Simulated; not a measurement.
# 1 ML Fe on Os(0001), fcc site, 2 substrate layers: parallel and opposed starts, part 2 of 2

A self-consistent run ends on one state, which hangs on the start. Several orders of 1 ML Fe on Os(0001), fcc site, 2 substrate layers are therefore started and their energies compared.

Plane-wave spin-polarised DFT; first run at PBE; each input names its own settings.

So far: The structure; A first, coarse relaxation; Relaxing the structure.

### Step 4. Order 1, typed as ferro +

Level of this step: PBE; plane-wave spin-polarised DFT, collinear, PAW, self-consistent single point; PAW set soft_1.

A self-consistent run from these starting moments shows which magnetic state they lead to.

All moments start parallel, the simplest order.

input.yaml

```yaml
crystal:
  lattice:
    - [2.73409997, 0.0, 0.0]
    - [-1.36704998, 2.36780003, 0.0]
    - [0.0, 0.0, 18.25976]
  atoms:
    - { symbol: Os, position: [0.0, 0.0, 0.38492351] }
    - { symbol: Os, position: [0.66666667, 0.33333333, 0.49988823] }
    - { symbol: Fe, position: [0.33333333, 0.66666667, 0.61682925], spin: 2.8 }
magnetization:
  spin_polarized: true
kpoints:
  mp_grid: { grid: [18, 18, 1] }
hamiltonian:
  xc: pbe
  pseudopotentials: { kind: paw, paw: { folder: soft_1 } }
scf:
  occupations: { method: fermi_dirac, width: 0.1 }
  lower_state_search: "off"
checkpoint:
  write: ground.run
  compress: false
  write_wavefunctions: false
  write_every: 100000
```

Launch:

```
$ dft run input.yaml --threads 4 --pin off --max-ram 8192MiB --backend cpu --events-out ev --progress --plain --runs-dir out
```

Numbers of over 12 decimals in the logs are rounded to 6 here.

The log of the run:

```text
[...]
Crystal: 3 atoms, lattice volume = 118.210 Å³
Basis set: ecut = 420 eV, 2311 PW (Γ)
Bands: 31, of which v1, the nominal top of the filled ones, is band 24 counted from 1 (23 counted from 0)
Symmetry: 6 space group operations
[...]
k-points: 37 of 324 (time reversal used)
[...]
Starting moments: Σ|m| = 2.8 μB on 1 of 3 sites
[...]
SCF iter   1: F=—  HF=-27251.159900 eV  |F-HF|=—  |Δ(HF+E_count)|=         —  Δρ=6.77e-2 (↑2.78e-2 ↓6.77e-2)  dr2=3.89e1  dr2_m=7.26e-1  M=1.816 μB ∫|m|=2.083 μB  β_m=0.30  ethr=3.10e-3  ⟨swp⟩=8.4  Hψ=11593  notcnv=0
[...]
SCF iter  15: F=-27249.798642 eV  HF=-27249.798642 eV  |F-HF|=5.15e-8  |Δ(HF+E_count)|=   3.81e-7  Δρ=6.28e-6 (↑4.44e-6 ↓6.28e-6)  dr2=6.63e-8  dr2_m=8.05e-9  M=2.382 μB ∫|m|=3.177 μB  ethr=2.08e-10  ⟨swp⟩=2.8  Hψ=7049  notcnv=0
SCF 1 converged in 15 iterations: F = -27249.798642 eV  dr2 = 6.63e-8
[...]
SCF converged after 15 iterations
Magnetization: 2.3815 μB (25.1908 up, 22.8092 down)
Absolute magnetization: 3.1777 μB (∫|ρ↑−ρ↓|, with the PAW one-centre terms)
[...]
Per-site moments (μB) at R_I (Å): [(-0.153461, 1.083433), (-0.117329, 1.083433), (2.708992, 1.095367)]
Free energy (F): -27249.798642 eV
[...]
Internal energy: -27249.651239 eV  (E = F + TS)
E sigma→0 (E₀):  -27249.724941 eV
Entropy (-TS):   -0.147402 eV (-49.134 meV/atom)
Fermi energy:    4.838904 eV
[...]
```

The job ended after 9.4 s (4 threads of Arm Neoverse V1, shared host; peak memory 0.48 GiB).

Site moment by atom:

```
atom  site moment (μB)
 Os1             -0.15
 Os2             -0.12
 Fe3              2.71
```

The run ends ferromagnetic, with moments up to 2.71 μB.

### Step 5. Order 2, typed as antiferro q=(0,1/2,0) +−

Wavevectors q are in fractions of the reciprocal vectors of the first cell as typed.

Opposed moments come next; the k mesh has the same density, so that energies compare.

The cell is doubled to 6 atoms to hold this order.

input.yaml, the sections that differ from step 4:

```yaml
crystal:
  lattice:
    - [2.73409997, 0.0, 0.0]
    - [-2.73409996, 4.73560006, 0.0]
    - [0.0, 0.0, 18.25976]
  atoms:
    - { symbol: Os, position: [0.0, 0.0, 0.38492351] }
    - { symbol: Os, position: [0.0, 0.5, 0.38492351] }
    - { symbol: Os, position: [0.66666667, 0.166666665, 0.49988823] }
    - { symbol: Os, position: [0.66666667, 0.666666665, 0.49988823] }
    - { symbol: Fe, position: [0.33333333, 0.333333335, 0.61682925], spin: 2.8 }
    - { symbol: Fe, position: [0.33333333, 0.833333335, 0.61682925], spin: -2.8 }
kpoints:
  mp_grid: { grid: [18, 9, 1] }
output:
  write_density: true
  write_potential: true
  elf: true
  volumetric_format: npy
# magnetization, hamiltonian, scf, checkpoint: as in step 4
```

The log of the run:

```text
[...]
Crystal: 6 atoms, lattice volume = 236.420 Å³
Basis set: ecut = 420 eV, 4603 PW (Γ)
Bands: 61, of which v1, the nominal top of the filled ones, is band 48 counted from 1 (47 counted from 0)
Symmetry: 2 space group operations
[...]
k-points: 50 of 162 (time reversal used)
[...]
Starting moments: Σ|m| = 5.6 μB on 2 of 6 sites
Starting magnetic order: antiferromagnet; a translation exchanges its spin sublattices: spin-degenerate at every k-point
[...]
SCF iter   1: F=—  HF=-54502.097416 eV  |F-HF|=—  |Δ(HF+E_count)|=         —  Δρ=5.32e-2 (↑5.32e-2 ↓5.32e-2)  dr2=7.46e1  dr2_m=1.87e0  M=0.000 μB ∫|m|=3.987 μB  β_m=0.30  ethr=3.10e-3  ⟨swp⟩=8.8  Hψ=14214  notcnv=0  defer=11
[...]
SCF iter  18: F=-54499.623920 eV  HF=-54499.623920 eV  |F-HF|=7.71e-10  |Δ(HF+E_count)|=   1.92e-8  Δρ=5.63e-7 (↑5.63e-7 ↓5.61e-7)  dr2=1.80e-9  dr2_m=3.95e-10  M=0.000 μB ∫|m|=5.950 μB  ethr=1.04e-10  ⟨swp⟩=1.7  Hψ=7149  notcnv=0
SCF 1 converged in 18 iterations: F = -54499.623920 eV  dr2 = 1.80e-9
[...]
WARN: The output density's exchange-correlation potential varies sharply where the density is thin. Do not read a vacuum level from v_tot or v_xc, or from such a field of the output density. On a cell that repeats whose density bears no net charge and no dipole along the vacuum's axis use v_es (v_loc + v_h of the components); under efield.dipole_correction with no amplitude use v_es + v_field, which holds any externa [...]
SCF converged after 18 iterations
Magnetization: 0.0000 μB (48.0000 up, 48.0000 down)
Absolute magnetization: 5.9662 μB (∫|ρ↑−ρ↓|, with the PAW one-centre terms)
[...]
Per-site moments (μB) at R_I (Å): [(-0.011925, 1.083433), (0.011925, 1.083433), (-0.00816553, 1.083433), (0.00816553, 1.083433), (2.636360, 1.095367), (-2.636360, 1.095367)]
Free energy (F): -54499.623920 eV
[...]
Internal energy: -54499.331201 eV  (E = F + TS)
E sigma→0 (E₀):  -54499.477560 eV
Entropy (-TS):   -0.292719 eV (-48.786 meV/atom)
Fermi energy:    4.788402 eV
[...]
--- Band table (eV; the first three rows and the last of 100) ---
  k-point 0 ↑: bands = [... 44 lower, 3.7395, 4.3001, 4.6807, 4.8057, 5.0442, 5.1863, 5.2638, 5.7571, ... 9 higher]
  k-point 1 ↑: bands = [... 44 lower, 3.7780, 4.2258, 4.6346, 4.6908, 4.8382, 5.1830, 5.2590, 5.4097, ... 9 higher]
  k-point 2 ↑: bands = [... 44 lower, 3.5486, 4.0141, 4.2438, 4.5402, 4.5497, 4.7813, 5.2156, 5.5439, ... 9 higher]
  k-point 49 ↓: bands = [... 44 lower, 3.5834, 4.5814, 4.6486, 4.9296, 4.9759, 5.3261, 5.5761, 6.2684, ... 9 higher]
```

Elapsed: 38 s, on 4 threads; peak memory 1.5 GiB; 2.5 min of CPU time.

Site moment by atom:

```csv
atom,site moment (μB)
Os1,-0.01
Os2,0.01
Os3,-0.01
Os4,0.01
Fe5,2.64
Fe6,-2.64
```

The run ends antiferromagnetic, with moments up to 2.64 μB, 4.44 meV an atom below the first run in free energy.

### Step 6. The states side by side

Lowest of the starts tried; no proof of the ground state. Ranking, by row:

| typed order | final state | order kept | energy over the lowest (meV an atom) | energy (meV a magnetic atom) | largest moment (μB) | net moment (μB a cell) | atoms |
| --- | --- | --- | --- | --- | --- | --- | --- |
| antiferro q=(0,1/2,0) +- | antiferromagnetic | yes | 0 | 0 | 2.636 | 0 | 6 |
| ferro + | ferromagnetic | yes | 4.439 | 13.32 | 2.709 | 2.382 | 3 |

### Step 7. Results

- lowest state found: antiferromagnetic (typed antiferro q=(0,1/2,0) +−)
- largest site moment in that state: 2.64 μB
- net moment a cell in that state: 0 μB
- next state: ferromagnetic, 13.3 meV a magnetic atom higher

**Reading.** Of the runs that finished, the antiferromagnetic state from the start «antiferro q=(0,1/2,0) +−» lies lowest, with moments up to 2.64 μB, 13 meV a magnetic atom below the next, a ferromagnetic state. The moments on Fe change by no more than 3 % between the orders, so they keep their size. A coupling run on the lowest state with moments reads a negative rotation (-47 meV a cell at q = (0.35, -0.38, 0.00) of its cell, a point of a coarse mesh), so another order, collinear or not, may lie lower; for orders in the ranking the self-consistent energies outweigh this reading.

What this leaves open: Only free energies at a smearing of 0.1 eV are compared; with states at the Fermi level the differences shift at zero width. Only the starts of this study were tried; further patterns, canted and longer-period orders are not in the ranking. The program's own search for lower states was off in the run that this rests on.

[Logs and program files are shortened in this print: banners, set-up blocks, solver, clock and traceback lines can be left out without a mark of their own.]

[Logs are printed without paths, hosts, clocks, repeated set-up lines and the standing remarks that a program may print on its own settings, such as how far it seeks lower states.]

[Hosts, paths, dates, database ids (printed as entryN), source tags and the programs' standing remarks are cut or masked in the printed files.]

[Where a cell is said to come from a database of computed structures, the database is the Materials Project.]
